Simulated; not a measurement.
# H6PbCI3N (CH3NH3PbI3): band gap by G0W0 on PBEsol

Wanted: the gap of H6PbCI3N (CH3NH3PbI3) with a many-body correction, and the time that it takes.

Calculated with an electronic-structure code; PBEsol, then G0W0 on it, plane waves, PAW.

The structure was built from a prototype and need not be the compound's stable phase.

## 1. The structure

The cell holds 12 atoms: 1 C, 1 N, 6 H, 1 Pb and 3 I. Its edges and angles: a = 6.201 Å, b = 6.271 Å, c = 6.109 Å, α = 90.1°, β = 89.9°, γ = 89.6°.

The structure was relaxed with PBEsol-D3(BJ). The runs that relaxed it are not among those shown. Spin-orbit coupling is left out unless a step names it. The default PAW set here is soft_2. Its files were made with PBE.

## 2. Bands along the symmetry lines

Levels along a band path and on the mesh show where this functional puts the band edges.

This step: DFT, PBEsol, plane waves, PAW.

input.yaml

```yaml
crystal:
  lattice:
    - [6.2011612532, 0.0214916833, 0.0032272617]
    - [0.0214916833, 6.2709941061, -0.0028709233]
    - [0.0032272617, -0.0028709233, 6.1090437724]
  atoms:
    - { symbol: C, position: [0.9112110935, 0.9576718953, 0.9996988103] }
    - { symbol: "N", position: [0.126346717, 0.0579547956, 0.0002658709] }
    - { symbol: H, position: [0.9323985377, 0.783606171, 0.9983685453] }
    - { symbol: H, position: [0.2162203099, 1.015149571, 0.8617758637] }
    - { symbol: H, position: [0.823409493, 0.0090650962, 0.8525145161] }
    - { symbol: H, position: [0.118950993, 0.2237687831, 0.0012519658] }
    - { symbol: H, position: [0.8233506839, 0.0072511031, 0.1477688963] }
    - { symbol: H, position: [0.2160093061, 1.0138886177, 0.1381943464] }
    - { symbol: Pb, position: [0.4884799531, 0.4861077303, 0.4999309968] }
    - { symbol: I, position: [0.4222418864, 0.5429610874, -2.66964e-05] }
    - { symbol: I, position: [0.4383537462, -0.0159519279, 0.5001482389] }
    - { symbol: I, position: [-0.0264469183, 0.4177691413, 0.4998244199] }
kpoints:
  mp_grid: { grid: [4, 4, 4] }
  band_path:
    path:
      - [[0.0, 0.0, 0.0], [0.5, 0.0, 0.0], [0.5, 0.5, 0.0], [0.0, 0.0, 0.0], [0.5, 0.5, 0.5], [0.5, 0.0, 0.0]]
      - [[0.5, 0.5, 0.0], [0.5, 0.5, 0.5]]
    npoints: 10
hamiltonian:
  xc: pbesol
scf:
  occupations: { method: fermi_dirac, width: 0.02 }
  n_extra_bands: 8
output:
  eigenvalues: true
  write_density: true
  write_potential: true
  elf: true
  volumetric_format: npy
```

On the command line:

```bash
dft run input.yaml --threads 3 --pin off --max-ram 92160MiB --backend cuda --events-out ev --progress --plain --runs-dir out --devices 1 --max-vram 13GiB  # rebuilt from the run's record
```

Numbers of over 12 decimals in the logs are rounded to 6 here.

The log of the run:

```text
scf.n_extra_bands = 8 over 40 filled bands (N_el = 80.0): the run solves 48 bands
GPUs: using 1 of 1 available (devices: 1).
Engine: dft, x86_64-unknown-linux-gnu
Pseudopotentials: kind: paw
Pseudopotential: C, paw, valence charge 4, recommended cutoff 420 eV (normal), C.paw
Pseudopotential: N, paw, valence charge 5, recommended cutoff 420 eV (normal), N.paw
Pseudopotential: H, paw, valence charge 1, recommended cutoff 420 eV (normal), H.paw
Pseudopotential: Pb, paw, valence charge 14, recommended cutoff 420 eV (normal), Pb.paw
Pseudopotential: I, paw, valence charge 17, recommended cutoff 420 eV (normal), I.paw
Functional definition: PBEsol
  exchange = pbesol_x
  correlation = pbesol_c
device memory: the entry about to start is reckoned to put 4.8 GiB on a device that reports 40.1 GiB free (of which the cap on the GPU budget leaves the run 13.0 GiB)
GPU FFT provider: cuFFT
GPU libraries: cuBLAS 13.8.2, cuFFT 12.4.0, cuSOLVER 12.3.4
Crystal: 12 atoms, lattice volume = 237.562 Å³
Basis set: ecut = 420 eV, 4641 PW (Γ)
Bands: 48, of which v1, the nominal top of the filled ones, is band 40 counted from 1 (39 counted from 0)
Symmetry: 1 space group operations
Space group: P1 (ITA 1), of the structure as read, at distance tolerance 6.2e-5 Å
k-points: 36 of 64 (time reversal used)
Non-local potential: C, projectors of the file, l = 0: 2, l = 1: 2, l = 2: 1
Non-local potential: N, projectors of the file, l = 0: 2, l = 1: 2, l = 2: 1
Non-local potential: H, projectors of the file, l = 0: 2, l = 1: 1
Non-local potential: Pb, projectors of the file, l = 0: 2, l = 1: 2, l = 2: 2, l = 3: 2
Non-local potential: I, projectors of the file, l = 0: 2, l = 1: 2, l = 2: 2, l = 3: 2
PAW form: soft (Blöchl's): semilocal exchange-correlation on the pseudo side does not see the compensation charge
PAW frozen core: C, regenerated for the run's functional, and the local potential with it (the file was generated under x = pbe(κ = 0.804, μ = 0.219515), c = pbe(β = 0.066725))
PAW frozen core: N, regenerated for the run's functional, and the local potential with it (the file was generated under x = pbe(κ = 0.804, μ = 0.219515), c = pbe(β = 0.066725))
PAW frozen core: Pb, regenerated for the run's functional, and the local potential with it (the file was generated under x = pbe(κ = 0.804, μ = 0.219515), c = pbe(β = 0.066725))
PAW frozen core: I, regenerated for the run's functional, and the local potential with it (the file was generated under x = pbe(κ = 0.804, μ = 0.219515), c = pbe(β = 0.066725))
PAW one-centre angular grid: C, 110 points (default); XC on 64 Gauss nodes
PAW one-centre angular grid: N, 110 points (default); XC on 64 Gauss nodes
PAW one-centre angular grid: H, 110 points (default); XC on 64 Gauss nodes
PAW one-centre angular grid: Pb, 590 points (default); XC on 64 Gauss nodes
PAW one-centre angular grid: I, 590 points (default); XC on 64 Gauss nodes
Initial density: superposition of atomic densities (neutral atoms: chi_scale 0, normalization atom), corrected by the library's trained network
Initial wavefunctions: pseudopotential atomic-orbital guess
GPU buffer pool allocated for 91125 grid points (all kernels)
GPU transforms: local potential and band sums: pruned to the plane-wave sphere, on 45×45×45
Functional: x = pbesol(κ = 0.804, μ = 0.123457), c = pbesol(β = 0.046)
SCF iter   1: F=—  HF=-34775.615717 eV  |F-HF|=—  |Δ(HF+E_count)|=         —  Δρ=3.28e-3  dr2=2.00e-2  ethr=1.77e-3  ⟨swp⟩=10.8  Hψ=8843  notcnv=0  defer=1
preconditioner: auto → Resta (q_TF=auto, 2.276 Å⁻¹)  ε∞=2.7  [insulator: Δε(μ)=1.676 eV  Ē_g=12.653 eV  σ=0.020 eV  W_gap=1.00  n_scr=48 (ndim 8)  ℏωp=16.7 eV  f_vac=0.145  D(μ)=0.00/eV (n_scr^D=0)  ε∞_Penn≈2.7]
SCF iter   2: F=—  HF=-34775.611152 eV  |F-HF|=—  |Δ(HF+E_count)|=   4.56e-3  Δρ=1.69e-3  dr2=5.30e-3  ethr=2.50e-5  ⟨swp⟩=3.0  Hψ=3231  notcnv=0  defer=89
SCF iter   3: F=—  HF=-34775.611426 eV  |F-HF|=—  |Δ(HF+E_count)|=   2.73e-4  Δρ=5.61e-4  dr2=7.00e-4  ethr=6.62e-6  ⟨swp⟩=2.0  Hψ=3278  notcnv=0  defer=89
SCF iter   4: F=—  HF=-34775.611421 eV  |F-HF|=—  |Δ(HF+E_count)|=   5.05e-6  Δρ=1.73e-4  dr2=7.22e-5  ethr=8.74e-7  ⟨swp⟩=2.5  Hψ=3267  notcnv=0  defer=89
SCF iter   5: F=—  HF=-34775.611635 eV  |F-HF|=—  |Δ(HF+E_count)|=   2.15e-4  Δρ=7.87e-5  dr2=1.41e-5  ethr=9.02e-8  ⟨swp⟩=2.0  Hψ=3079  notcnv=0  defer=89
SCF iter   6: F=—  HF=-34775.611635 eV  |F-HF|=—  |Δ(HF+E_count)|=   4.27e-7  Δρ=2.43e-5  dr2=1.64e-6  ethr=1.76e-8  ⟨swp⟩=2.0  Hψ=3079  notcnv=0  defer=89
SCF iter   7: F=—  HF=-34775.611637 eV  |F-HF|=—  |Δ(HF+E_count)|=   2.55e-6  Δρ=5.49e-6  dr2=1.09e-7  ethr=2.04e-9  ⟨swp⟩=2.0  Hψ=2539  notcnv=0  defer=89
SCF iter   8: F=-34775.611637 eV  HF=-34775.611637 eV  |F-HF|=1.01e-8  |Δ(HF+E_count)|=   2.35e-7  Δρ=1.79e-6  dr2=1.05e-8  ethr=1.25e-10  ⟨swp⟩=11.4  Hψ=5510  notcnv=0
SCF 1 converged in 8 iterations: F = -34775.611637 eV  dr2 = 1.05e-8
  greatest PAW one-centre occupation: 0.999 electrons in one spin orbital (limit 2), on the I atom at site 9 (counted from 0), in its partial waves of l = 2
device memory: the entry about to start is reckoned to put 3.7 GiB on a device that reports 41.8 GiB free (of which the cap on the GPU budget leaves the run 13.0 GiB)
NSCF: frozen V_eff on 62 k-points
SCF converged after 8 iterations
Free energy (F): -34775.611637 eV
Harris-Foulkes:  -34775.611637 eV  (|F-HF|=1.01e-8)
Internal energy: -34775.611637 eV  (E = F + TS)
E sigma→0 (E₀):  -34775.611637 eV
Fermi energy:    4.585891 eV
--- Per-component energies (eV) ---
  E_band       = -1438.277759
  E_kinetic    = 1159.566650
  E_local      = -8978.449817  (includes V_loc(G=0)·N_el)
  E_nonlocal   = 169.061540
  E_hartree    = 4272.835169
  E_xc         = -759.151003
  E_vxc        = -719.811088  (∫ρ·V_xc dr)
  E_paw        = -24685.475241  (= ΣΔE_a)
  E_vpaw       = -1614.312208  (= ΣTr[D̂ρ^β])
  E_aug_tail   = -0.007359  (compensation charges beyond the density's cutoff)
  E_ewald      = -5955.339319
  E_core_change = 1.347742  (= ΣΔE_core)
  E_smearing   = -0.000000  (= −TS)
  E_closure    = -0.000000  (closes the sum)
  Σ components = -34775.611637   (vs F -34775.611637, Δ=0.00e0)
--- Band table (eV; the first three rows and the last of 36) ---
  k-point 0: bands = [... 36 lower, 2.4573, 2.5052, 2.6698, 2.7550, 7.2964, 8.1066, 8.1141, 8.5091, ... 4 higher]
  k-point 1: bands = [... 36 lower, 2.4294, 2.5236, 2.6786, 2.7911, 7.5711, 7.7988, 8.1001, 8.7387, ... 4 higher]
  k-point 2: bands = [... 36 lower, 2.4987, 2.6144, 2.6897, 3.1372, 6.3427, 8.0032, 8.6808, 8.8450, ... 4 higher]
  k-point 35: bands = [... 36 lower, 2.7827, 3.0316, 3.0539, 3.7513, 5.4207, 5.5014, 5.7796, 8.1380, ... 4 higher]
```

Wall time 8.2 s (1 × NVIDIA H100 80GB HBM3 (shared by 6 runs) with 3 threads of AMD EPYC 7R13 (Zen 3), shared host); peak memory 1.1 GiB.

The column dr2 measures how far the density is from self-consistency, as an energy; F and HF (Harris–Foulkes) agree once it is small.

Numbers from this step:

```
filled bands         : 40
gap                  : 1.669 eV
valence top at       : R
conduction bottom at : R
least direct gap     : 1.669 eV
```

Over mesh and path the gap is 1.669 eV, direct, at k = (0.500, 0.500, 0.500).

The electronic bands at the labelled points (eV, zero at the top of the highest nominally filled band):

```
    point  band 37  band 38  band 39  band 40  band 41  band 42  band 43  band 44
        Γ    -1.29    -1.25    -1.08    -1.00     3.55     4.36     4.36     4.76
  halfway    -1.30    -1.21    -1.16    -0.97     3.68     4.07     4.32     4.77
        X    -1.36    -1.30    -1.08    -0.58     2.47     3.95     4.35     4.98
  halfway    -1.39    -1.35    -0.85    -0.53     2.27     3.67     4.39     4.55
        M    -1.40    -1.24    -0.66    -0.40     2.06     2.16     4.73     4.94
  halfway    -1.31    -1.22    -1.10    -0.82     3.50     3.76     4.25     4.52
        Γ    -1.29    -1.25    -1.08    -1.00     3.55     4.36     4.36     4.76
  halfway    -1.51    -1.10    -0.93    -0.79     3.31     3.42     4.01     4.64
        R    -0.97    -0.72    -0.70     0.00     1.67     1.75     2.03     4.39
  halfway    -1.15    -1.09    -0.81    -0.45     2.07     3.35     3.82     4.77
        X    -1.36    -1.30    -1.08    -0.58     2.47     3.95     4.35     4.98
jump to M    -1.40    -1.24    -0.66    -0.40     2.06     2.16     4.73     4.94
  halfway    -1.08    -1.00    -0.68    -0.30     1.86     1.93     3.60     4.61
        R    -0.97    -0.72    -0.70     0.00     1.67     1.75     2.03     4.39
```

ELF in the ab plane at fractional z = 0.000, with atoms of C and N and H and I within 0.2 Å of it. It is the smooth field of the valence electrons, not physical close to the nuclei.

Ten even steps from '_' (0.01 × 1e-1) to '@' (9.98 × 1e-1), each cell a mean:
```
####****==..____________::++==__..
**--::::..______________..--++**##
%%--______..::====::______--##@@@@
@@--____::++######**--____--@@@@@@
%%..__--**##########**::__..##@@@@
--__..**####**++**####++..__::**##
____--####**--::--**####--________
__..++####++::==::++####==..______
__..==####**--::--**####==..______
____::++####**++**####**--________
____..::++############++::________
--****::..==**####**++::__________
**@@@@##::__::====--..____________
**@@@@%%--______..______________..
**%%####==..____________..::--::::
##==..++++::____________::++**++++
@@**--****--__________..--****--==
```
Columns run along a (6.2 Å), rows up along b (6.3 Å). Atoms in or near the plane, at fractional coordinates: C at (0.91, 0.96), N at (0.13, 0.06), H at (0.93, 0.78), H at (0.12, 0.22), I at (0.42, 0.54).

Electrostatic potential energy in the ab plane at fractional z = 0.000, with atoms of C and N and H and I within 0.2 Å of it. With pseudopotentials it is smooth inside the atoms' cores, unlike the true potential.

Values in eV, 9 rows by 16 columns, each cell a mean:
```
-13  -5  -7   1   5   7   8   8   9   9   8   7   3 -23 -44 -42
  0   6   7   7   7   7   7   8   8   9   9   8   7   2 -22 -29
  5   8   8   8   5  -2  -6  -6  -2   5   8   9   8   6  -2  -7
  8   9   8   5  -7 -11   3   3 -11  -7   5   8   9   9   8   8
  9   9   8   5  -7 -11   1   1 -11  -7   5   8   9   9   9   9
  7   6   6   6   5  -1  -5  -5  -1   5   8   9   9   9   8   8
  3 -17 -24   1   6   7   7   8   8   9   9   9   9   8   8   7
 -1 -26 -36 -11   4   7   8   8   9   9   9   8   8   7   5   4
-16 -44 -47 -32   1   6   7   8   8   9   8   8   5  -8 -26 -24
```
Columns run along a (6.2 Å; values clipped at the 3rd and 97th percentile), rows up along b (6.3 Å). Atoms in or near the plane, at fractional coordinates: C at (0.91, 0.96), N at (0.13, 0.06), H at (0.93, 0.78), H at (0.12, 0.22), I at (0.42, 0.54).

(Part 1 of 2 ends here.)

[Paths, hosts, dates, memory and timing lines, banners, echoed tables and standing remarks are left out of the program output.]

[Logs are printed without paths, hosts, clocks, repeated set-up lines and the standing remarks that a program may print on its own settings, such as how far it seeks lower states.]

[Runs of the session that timed out or met a known fault of the program may be left out.]

[Cells called generated may have been cut or substituted from an entry of the Crystallography Open Database or the Materials Project.]

[Hosts, paths, dates, database ids (printed as entryN), source tags and the programs' standing remarks are cut or masked in the printed files.]

[Where an RPA ε∞ is given, it is that of the G0W0 mesh and is not shown converged in it. Names of k-points follow the symmetry that the program found, which can be lower than the space group named. Band edges on a path are those of the sampled points; other points can move an edge, and change direct to indirect where valleys lie close.]

[Hybrid gaps are those of their k-mesh and are not shown converged in it.]
